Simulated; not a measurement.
## Simulated STM of 1T-SrClBr, 2 layers, AA

What would an STM show on 1T-SrClBr, 2 layers, AA at several biases?

Calculated with an electronic-structure code; plane-wave DFT, r2SCAN-D4, built-in PAW, in the first sound run; inputs show where later runs differ.

## (1) Starting point

The cell holds 6 atoms: 2 Br, 2 Sr and 2 Cl. Cell: a = 4.133 Å, b = 4.133 Å, c = 51.590 Å, α = 90.0°, β = 90.0°, γ = 120.0°. Vacuum lies along c.

## (2) Relaxing the slab

The starting cell is a guess, so the in-plane lattice and the atoms are relaxed first, with the slab cut off from its images along the normal.

The input, input.yaml:

```yaml
crystal:
  lattice:
    - [4.133165, 0.0, 0.0]
    - [-2.0665825, 3.579425888, 0.0]
    - [0.0, 0.0, 51.5902445204]
  atoms:
    - { symbol: Br, position: [0.6666666667, 0.3333333333, 0.4002694733] }
    - { symbol: Sr, position: [0.0, 0.0, 0.4377849793] }
    - { symbol: Cl, position: [0.3333333333, 0.6666666667, 0.4694709724] }
    - { symbol: Br, position: [0.6666666667, 0.3333333333, 0.5305290276] }
    - { symbol: Sr, position: [0.0, 0.0, 0.5680445337] }
    - { symbol: Cl, position: [0.3333333333, 0.6666666667, 0.5997305267] }
  periodic: [true, true, false]
kpoints:
  mp_grid: { grid: [8, 8, 1] }
hamiltonian:
  xc: r2scan
  dispersion: d4
scf:
  occupations: { method: fermi_dirac, width: 0.05 }
  convergence: { dr2_threshold: 1.0e-09 }
relax:
  f_tol: 0.015
  max_steps: 90
  cell: {}
output:
  write_potential: true
  write_density: true
  volumetric_format: npy
```

Run with:

```bash
$ dft run input.yaml --threads 4 --pin off --max-ram 6144MiB --backend cpu --events-out ev --progress --plain --runs-dir out
```

Numbers of over 12 decimals in the logs are rounded to 6 here.

What it wrote:

```text
Warning: relax.cell: scf.convergence.dr2_threshold = 1e-9 eV is looser than the 1.45739303247e-10 eV advised for a relaxation that steers and ends on the stress (1e-10 eV for each atom of the cell: 6, times the square of relax.cell.stress_2d_tol = 0.05 N/m over 20.3 Å (the atoms' height at the walk's start and 5 Å past either face), 2.464e-2 GPa, over a crystal's default 0.05). What an SCF threshold leaves in a stress goes as its square root, and in the free energy as the threshold itself, and one threshold admits the most on a small cell: [figures from the program's tests cut] Set scf.convergence.dr2_threshold to 1.45739303247e-10 eV or tighter. [rest of the remark cut]
Engine: dft, aarch64-unknown-linux-gnu
Pseudopotentials: kind: paw
Pseudopotential: Br, paw, valence charge 7, recommended cutoff 500 eV (meta_gga), Br.paw
Pseudopotential: Sr, paw, valence charge 10, recommended cutoff 500 eV (meta_gga), Sr.paw
Pseudopotential: Cl, paw, valence charge 7, recommended cutoff 500 eV (meta_gga), Cl.paw
Functional definition: r2SCAN
  parameter k0 = 0.174
  parameter k1 = 0.065
  parameter a1 = 4.9479
  exchange = r2scan_x(k0 = k0, k1 = k1, a1 = a1)
  correlation = r2scan_c
Crystal: 6 atoms, lattice volume = 763.245 Å³
Basis set: ecut = 500 eV, 19395 PW (Γ), exchange–correlation on 128×128×1536 points (64 copies of the dense FFT grid, shifted against one another)
Bands: 30, of which v1, the nominal top of the filled ones, is band 24 counted from 1 (23 counted from 0)
Symmetry: 6 space group operations
Space group: P3m1 (ITA 156), of the structure as read, at distance tolerance 9.1e-5 Å
k-points: 10 of 64 (time reversal used)
Non-local potential: Br, projectors of the file, l = 0: 2, l = 1: 2, l = 2: 2
Non-local potential: Sr, projectors of the file, l = 0: 3, l = 1: 2, l = 2: 2
Non-local potential: Cl, projectors of the file, l = 0: 2, l = 1: 2, l = 2: 2
PAW form: soft (Blöchl's): semilocal exchange-correlation on the pseudo side does not see the compensation charge
PAW frozen core: Br, regenerated for the run's functional (the file was generated under x = pbe(κ = 0.804, μ = 0.219515), c = pbe(β = 0.066725))
PAW frozen core: Sr, regenerated for the run's functional (the file was generated under x = pbe(κ = 0.804, μ = 0.219515), c = pbe(β = 0.066725))
PAW frozen core: Cl, regenerated for the run's functional (the file was generated under x = pbe(κ = 0.804, μ = 0.219515), c = pbe(β = 0.066725))
PAW one-centre angular grid: Br, 302 points (default); XC on 160 Gauss nodes
PAW one-centre angular grid: Sr, 302 points (default); XC on 160 Gauss nodes
PAW one-centre angular grid: Cl, 302 points (default); XC on 160 Gauss nodes
Initial density: superposition of atomic densities (neutral atoms: chi_scale 0, normalization atom), corrected by the library's trained network
Initial wavefunctions: pseudopotential atomic-orbital guess
Functional: x = r2scan, c = r2scan; τ floored in thin density (d = 2e-4 eV/Å³)
SCF iter   1: F=—  HF=-14878.109155 eV  |F-HF|=—  |Δ(HF+E_count)|=         —  Δρ=1.73e-3  dr2=6.45e-2  dr2_τ=2.33e-2  ethr=1.77e-3  ⟨swp⟩=27.7  Hψ=3411  notcnv=0
preconditioner: auto → Resta (q_TF=auto, 1.720 Å⁻¹)  ε∞=1.4  [insulator: Δε(μ)=5.093 eV  Ē_g=14.089 eV  σ=0.050 eV  W_gap=1.00  n_scr=28 (ndim 8)  ℏωp=8.9 eV  f_vac=0.731  D(μ)=0.00/eV (n_scr^D=0)  ε∞_Penn≈1.4  vacuum switching on, ρ_ref=1.4e-2 e/Å³]
SCF iter   2: F=—  HF=-14878.198318 eV  |F-HF|=—  |Δ(HF+E_count)|=   8.92e-2  Δρ=1.01e-3  dr2=1.09e-2  dr2_τ=9.54e-4  ethr=1.34e-4  ⟨swp⟩=5.0  Hψ=844  notcnv=0  defer=16
SCF iter   3: F=—  HF=-14878.197142 eV  |F-HF|=—  |Δ(HF+E_count)|=   1.18e-3  Δρ=5.45e-4  dr2=1.21e-3  dr2_τ=1.23e-4  ethr=2.27e-5  ⟨swp⟩=3.4  Hψ=622  notcnv=0  defer=15
SCF iter   4: F=—  HF=-14878.197689 eV  |F-HF|=—  |Δ(HF+E_count)|=   5.47e-4  Δρ=1.25e-4  dr2=8.67e-5  dr2_τ=1.02e-5  ethr=2.52e-6  ⟨swp⟩=2.4  Hψ=644  notcnv=0  defer=15
SCF iter   5: F=—  HF=-14878.197748 eV  |F-HF|=—  |Δ(HF+E_count)|=   5.91e-5  Δρ=2.54e-5  dr2=5.41e-6  dr2_τ=7.78e-7  ethr=1.81e-7  ⟨swp⟩=3.1  Hψ=644  notcnv=0  defer=15
SCF iter   6: F=—  HF=-14878.197735 eV  |F-HF|=—  |Δ(HF+E_count)|=   1.32e-5  Δρ=6.78e-6  dr2=5.93e-7  dr2_τ=9.09e-8  ethr=1.13e-8  ⟨swp⟩=3.2  Hψ=656  notcnv=0  defer=15
SCF iter   7: F=—  HF=-14878.198116 eV  |F-HF|=—  |Δ(HF+E_count)|=   3.82e-4  Δρ=2.27e-6  dr2=3.37e-8  dr2_τ=3.60e-9  ethr=1.23e-9  ⟨swp⟩=2.7  Hψ=516  notcnv=0  defer=15
SCF iter   8: F=—  HF=-14878.198117 eV  |F-HF|=—  |Δ(HF+E_count)|=   4.09e-8  Δρ=7.06e-7  dr2=7.66e-9  dr2_τ=6.30e-10  ethr=7.02e-11  ⟨swp⟩=2.9  Hψ=697  notcnv=0  defer=15
SCF iter   9: F=-14878.198117 eV  HF=-14878.198117 eV  |F-HF|=2.60e-10  |Δ(HF+E_count)|=   1.05e-9  Δρ=2.58e-7  dr2=5.06e-10  dr2_τ=6.51e-11  ethr=2.08e-12  ⟨swp⟩=11.8  Hψ=3170  notcnv=0
SCF 1 converged in 9 iterations: F = -14878.198117 eV  dr2 = 5.06e-10
  greatest PAW one-centre occupation: 0.988 electrons in one spin orbital (limit 2), on the Sr atom at site 1 (counted from 0), in its partial waves of l = 0
relax step   1: F+E_penalty+E_count = -14878.19811653 eV  Δ(F+E_penalty+E_count) = +0.000e0 eV  max|allowed force component| = 6.461e-1 eV/Å  Δτ_max = 0.0000 Å  P = +2.857 N/m  Ω = 763.245 Å³  fix = [c, alpha, beta]  reactions: c +0.000 N/m  (9 SCF iters, accepted)
Crystal: 6 atoms, lattice volume = 799.976 Å³
Basis set: ecut = 500 eV, 20451 PW (Γ), exchange–correlation on 128×128×1536 points (64 copies of the dense FFT grid, shifted against one another)
Initial density: handed on by an earlier stage of this run
Initial wavefunctions: those handed on with the density
iter 1 solved again at ethr=5.04e-4 eV; its pass at ethr=3.10e-3 eV (dr2=2.42e-1 eV) is discarded
SCF iter   1: F=—  HF=-14877.970109 eV  |F-HF|=—  |Δ(HF+E_count)|=         —  Δρ=2.91e-3  dr2=2.61e-1  dr2_τ=1.06e0  ethr=5.04e-4  ⟨swp⟩=2.4  Hψ=2855  notcnv=0
preconditioner: auto → Resta (q_TF=auto, 1.707 Å⁻¹)  ε∞=1.4  [insulator: Δε(μ)=5.002 eV  Ē_g=14.028 eV  σ=0.050 eV  W_gap=1.00  n_scr=28 (ndim 8)  ℏωp=8.7 eV  f_vac=0.740  D(μ)=0.00/eV (n_scr^D=0)  ε∞_Penn≈1.4  vacuum switching on, ρ_ref=1.4e-2 e/Å³]
SCF iter   2: F=—  HF=-14878.532192 eV  |F-HF|=—  |Δ(HF+E_count)|=   5.62e-1  Δρ=1.47e-3  dr2=3.43e-2  dr2_τ=2.61e-3  ethr=5.04e-4  ⟨swp⟩=5.1  Hψ=698  notcnv=0  defer=2
SCF iter   3: F=—  HF=-14878.524394 eV  |F-HF|=—  |Δ(HF+E_count)|=   7.80e-3  Δρ=6.70e-4  dr2=3.52e-3  dr2_τ=1.34e-4  ethr=7.14e-5  ⟨swp⟩=3.8  Hψ=639  notcnv=0  defer=17
SCF iter   4: F=—  HF=-14878.524322 eV  |F-HF|=—  |Δ(HF+E_count)|=   7.19e-5  Δρ=1.88e-4  dr2=6.49e-4  dr2_τ=5.21e-5  ethr=7.33e-6  ⟨swp⟩=3.4  Hψ=652  notcnv=0  defer=15
[...]
SCF iter  11: F=-14878.648412 eV  HF=-14878.648412 eV  |F-HF|=2.60e-10  |Δ(HF+E_count)|=  9.09e-11  Δρ=1.19e-7  dr2=1.07e-10  dr2_τ=1.82e-11  ethr=2.08e-12  ⟨swp⟩=10.8  Hψ=2870  notcnv=0
SCF 3 converged in 11 iterations: F = -14878.648412 eV  dr2 = 1.07e-10
relax step   3: F+E_penalty+E_count = -14878.64841209 eV  Δ(F+E_penalty+E_count) = -1.237e-1 eV  max|allowed force component| = 1.254e-1 eV/Å  Δτ_max = 0.1936 Å  P = +1.934 N/m  Ω = 841.308 Å³  energy of the carried Pulay correction = -1.964e-3 eV  fix = [c, alpha, beta]  reactions: c +0.000 N/m  (11 SCF iters, accepted)
[...]
relax step   4: F+E_penalty+E_count = -14878.70543588 eV  Δ(F+E_penalty+E_count) = -5.702e-2 eV  max|allowed force component| = 5.451e-2 eV/Å  Δτ_max = 0.1911 Å  P = +0.436 N/m  Ω = 883.370 Å³  energy of the carried Pulay correction = -2.945e-3 eV  fix = [c, alpha, beta]  reactions: c +0.000 N/m  (11 SCF iters, accepted)
[...]
relax step   5: F+E_penalty+E_count = -14878.70958703 eV  Δ(F+E_penalty+E_count) = -4.151e-3 eV  max|allowed force component| = 1.004e-2 eV/Å  Δτ_max = 0.0906 Å  P = +0.023 N/m  Ω = 895.816 Å³  energy of the carried Pulay correction = -3.226e-3 eV  fix = [c, alpha, beta]  reactions: c +0.000 N/m  (9 SCF iters, accepted)
Basis set: ecut = 500 eV, 22767 PW (Γ), exchange–correlation on 144×144×1536 points (64 copies of the dense FFT grid, shifted against one another)
Initial wavefunctions: pseudopotential atomic-orbital guess (no wavefunctions were taken with the density)
iter 1 solved again at ethr=6.04e-6 eV; its pass at ethr=3.10e-3 eV (dr2=2.90e-3 eV) is discarded
SCF iter   1: F=—  HF=-14878.712318 eV  |F-HF|=—  |Δ(HF+E_count)|=         —  Δρ=9.01e-5  dr2=8.00e-6  dr2_τ=4.89e-5  ethr=6.04e-6  ⟨swp⟩=4.6  Hψ=4338  notcnv=0
eigensolver tolerance schedule: the retry pair's looser diagonalisation over-reported the residual by 361.48 of it (diagonalisation noise at 2.40 of the residual, at the tolerance the schedule requests for it); recorded, not acted on — ethr = c·dr2/N_el stays at c = 1.0e-1
preconditioner: auto → Resta (q_TF=auto, 1.675 Å⁻¹)  ε∞=1.3  [insulator: Δε(μ)=5.572 eV  Ē_g=14.124 eV  σ=0.050 eV  W_gap=1.00  n_scr=68 (ndim 8)  ℏωp=8.2 eV  f_vac=0.757  D(μ)=0.00/eV (n_scr^D=0)  ε∞_Penn≈1.3  vacuum switching on, ρ_ref=1.4e-2 e/Å³]
SCF iter   2: F=—  HF=-14878.712964 eV  |F-HF|=—  |Δ(HF+E_count)|=   6.46e-4  Δρ=4.69e-5  dr2=2.24e-6  dr2_τ=4.22e-6  ethr=1.67e-8  ⟨swp⟩=3.6  Hψ=856  notcnv=0
SCF iter   3: F=—  HF=-14878.713162 eV  |F-HF|=—  |Δ(HF+E_count)|=   1.98e-4  Δρ=7.92e-6  dr2=7.07e-7  dr2_τ=1.18e-7  ethr=4.66e-9  ⟨swp⟩=2.1  Hψ=591  notcnv=0
SCF iter   4: F=—  HF=-14878.713163 eV  |F-HF|=—  |Δ(HF+E_count)|=   1.81e-6  Δρ=1.51e-6  dr2=2.04e-8  dr2_τ=3.23e-9  ethr=1.47e-9  ⟨swp⟩=3.1  Hψ=574  notcnv=0
SCF iter   5: F=—  HF=-14878.713163 eV  |F-HF|=—  |Δ(HF+E_count)|=   1.50e-8  Δρ=4.03e-7  dr2=2.83e-9  dr2_τ=1.96e-10  ethr=4.26e-11  ⟨swp⟩=2.5  Hψ=585  notcnv=0
SCF iter   6: F=-14878.713163 eV  HF=-14878.713163 eV  |F-HF|=1.83e-9  |Δ(HF+E_count)|=   3.82e-9  Δρ=1.56e-7  dr2=1.77e-10  dr2_τ=4.46e-11  ethr=2.08e-12  ⟨swp⟩=21.4  Hψ=3227  notcnv=0
SCF 6 converged in 6 iterations: F = -14878.713163 eV  dr2 = 1.77e-10
relax step   6: F+E_penalty+E_count = -14878.71316339 eV  Δ(F+E_penalty+E_count) = -3.576e-3 eV  max|allowed force component| = 1.005e-2 eV/Å  Δτ_max = 0.0000 Å  P = +0.026 N/m  Ω = 895.816 Å³  fix = [c, alpha, beta]  reactions: c +0.000 N/m  stress off target by 2.58e-2 N/m on what of the cell is left free  SCF on the basis re-selected at this cell (its energy is not comparable with the rows above)  (6 SCF iters)
basis re-selected at this cell: Δ(F+E_penalty+E_count) = -3.576e-3 eV, ΔP = +0.002 N/m vs the last step (what re-selecting the basis moved, of the pressure what is left beyond the Pulay correction that the steps carried, after the strain that the cell walked since its last selection, with what the two solves' SCF thresholds leave and, on support functions, any second-order correction that the steps lacked; it is no measure of the basis error at this ecutwfc). The dense FFT grid was sized anew with the basis: this SCF ran on 36×36×384 points, the steps before it on 32×32×384, so part of this shift can come from that change (see relax.cell in the input reference). [rest of the remark cut]
WARN: The output density's exchange-correlation potential varies sharply where the density is thin. Do not read a vacuum level from v_tot or v_xc, or from such a field of the output density. On a cell that repeats whose density bears no net charge and no dipole along the vacuum's axis use v_es (v_loc + v_h of the components); under efield.dipole_correction with no amplitude use v_es + v_field, which holds any externa [...]
SCF converged after 6 iterations
Free energy (F): -14878.713163 eV
Harris-Foulkes:  -14878.713163 eV  (|F-HF|=1.83e-9)
Internal energy: -14878.713163 eV  (E = F + TS)
E sigma→0 (E₀):  -14878.713163 eV
Fermi energy:    -4.904688 eV
--- Per-component energies (eV) ---
  E_band       = -823.542621
  E_kinetic    = 1082.030098
  E_local      = -112392.593642  (includes V_loc(G=0)·N_el)
  E_nonlocal   = 599.259261
  E_hartree    = 55397.603441
  E_xc         = -1039.283224
  E_vxc        = -857.760364  (∫ρ·V_xc dr)
  E_paw        = -11304.780410  (= ΣΔE_a)
  E_vpaw       = -95.201482  (= ΣTr[D̂ρ^β])
  E_aug_tail   = 0.000072  (compensation charges beyond the density's cutoff)
  E_vtau       = 45.516164  (kinetic-family band-sum trace: ∫τ·v_τ [+ j·A + Jᵃ·Aᵃ] dr)
  E_ewald      = 52780.253841
  E_disp       = -0.321328  (pairwise vdW)
  E_core_change = -0.881274  (= ΣΔE_core)
  E_smearing   = -0.000000  (= −TS)
  E_closure    = 0.000000  (closes the sum)
  Σ components = -14878.713163   (vs F -14878.713163, Δ=0.00e0)
--- Forces (eV/Å), atoms counted from 1 ---
  atom   1  Br     0.00000000    -0.00000000    -0.00935848
  atom   2  Sr     0.00000000     0.00000000     0.01005049
  atom   3  Cl     0.00000000     0.00000000    -0.00098093
  atom   4  Br    -0.00000000    -0.00000000    -0.00510325
  atom   5  Sr     0.00000000     0.00000000     0.00349790
  atom   6  Cl     0.00000000     0.00000000     0.00188066
  max |Σ_I F_I| component: 1.36e-5 eV/Å
--- 2D stress c σ (N/m, compression-positive) ---
        0.025758       0.000000      -0.000000
        0.000000       0.025758      -0.000000
       -0.000000      -0.000000       0.000000
  P = ½ c Tr σ = 0.0258 N/m
--- Band table (eV; the first three rows and the last of 10) ---
  k-point 0: bands = [... 20 lower, -8.2555, -7.8228, -7.7865, -7.7865, -2.1943 (-2.1943°), -1.4573 (-1.4573°), -1.1682 (-1.1682°), -1.1682 (-1.1682°), ... 2 higher]
  k-point 1: bands = [... 20 lower, -8.2767, -7.9883, -7.8299, -7.7603, -1.8762 (-1.8762°), -1.3726 (-1.3726°), -1.2281 (-1.2281°), -0.9824 (-0.9824°), ... 2 higher]
  k-point 2: bands = [... 20 lower, -8.3187, -8.1547, -7.9271, -7.7831, -1.7830 (-1.7830°), -1.2859 (-1.2859°), -0.9817 (-0.9817°), -0.6326, ... 2 higher]
  k-point 9: bands = [... 20 lower, -8.3985, -8.2680, -8.1894, -7.9796, -1.3633, -0.9472, -0.7775, -0.4864, ... 2 higher]
  ° read free of the cell's end (the report's vacuum.weakly_bound_levels)
--- Relaxed structure (5 steps of the walk, 5 accepted, 1 SCFs on fresh bases) ---
  F+E_penalty+E_count = -14878.71316339 eV   max|allowed force component| = 1.005e-2 eV/Å   (the final SCF, on the basis selected at the relaxed cell)
  cell:  # Å, volume = 895.8163 Å³
    - [4.477756, 0.0, 0]
    - [-2.238878, 3.877850, 0]
    - [0, 0, 51.5902445204]
  atoms:
    - { symbol: Br, position: [0.666667, 0.333333, 0.413118] }
    - { symbol: Sr, position: [1.7443795396656463e-18, 3.488759079331292e-18, 0.444326] }
    - { symbol: Cl, position: [0.333333, 0.666667, 0.470581] }
    - { symbol: Br, position: [0.666667, 0.333333, 0.529683] }
    - { symbol: Sr, position: [-1.9022124158911744e-18, -3.80442483178235e-18, 0.560912] }
    - { symbol: Cl, position: [0.333333, 0.666667, 0.587209] }
```

It took 2.2 min on 4 threads of Arm Neoverse V1, shared host; peak memory 2.7 GiB; 8.8 min of CPU time.

Relaxation path:

```tsv
step	energy less that of the first step (eV)	largest force component (eV/Å)	volume (Å³)
1	0.0000	0.6461	763.24
2	-0.3266	0.0640	799.98
3	-0.4503	0.1254	841.31
4	-0.5073	0.0545	883.37
5	-0.5115	0.0100	895.82
6*	-0.5150	0.0101	895.82
```

Relaxation steps marked * repeat the geometry before them on a plane-wave basis chosen anew for their cell, so energy and pressure can jump there.

Forces are held to the 6 operations that the run works with; a distortion that breaks them can't arise in this run.

```tsv
cell as run	before	after	change
a (Å)	4.133	4.478	+8.3 %
b (Å)	4.133	4.478	+8.3 %
```

The atoms that moved most (Å, along periodic axes as changes of fractional coordinates times the final cell, across vacuum about the mean position):

```tsv
atom	dx	dy	dz	length
Br1	0.000	0.000	0.663	0.663
Cl6	0.000	0.000	-0.646	0.646
Sr5	0.000	0.000	-0.368	0.368
Sr2	0.000	0.000	0.337	0.337
Cl3	0.000	0.000	0.057	0.057
Br4	0.000	0.000	-0.044	0.044
```

The relaxed structure:

```xyz
6
Lattice="4.4778 0.0000 0.0000 -2.2389 3.8779 0.0000 0.0000 0.0000 51.5902" Properties=species:S:1:pos:R:3
Br    2.2389    1.2926   21.3129
Sr    0.0000    0.0000   22.9229
Cl    0.0000    2.5852   24.2774
Br    2.2389    1.2926   27.3265
Sr    0.0000    0.0000   28.9376
Cl    0.0000    2.5852   30.2943
```

Numbers from this step:

- gap on the k-mesh: 5.566 eV

The lattice constant a goes from 4.133 to 4.478 Å.

(Continued in part 2 of 2.)

[Logs are printed without paths, hosts, clocks, repeated set-up lines and the standing remarks that a program may print on its own settings, such as how far it seeks lower states.]

[Hosts, paths, dates, database ids (printed as entryN), source tags and the programs' standing remarks are cut or masked in the printed files.]
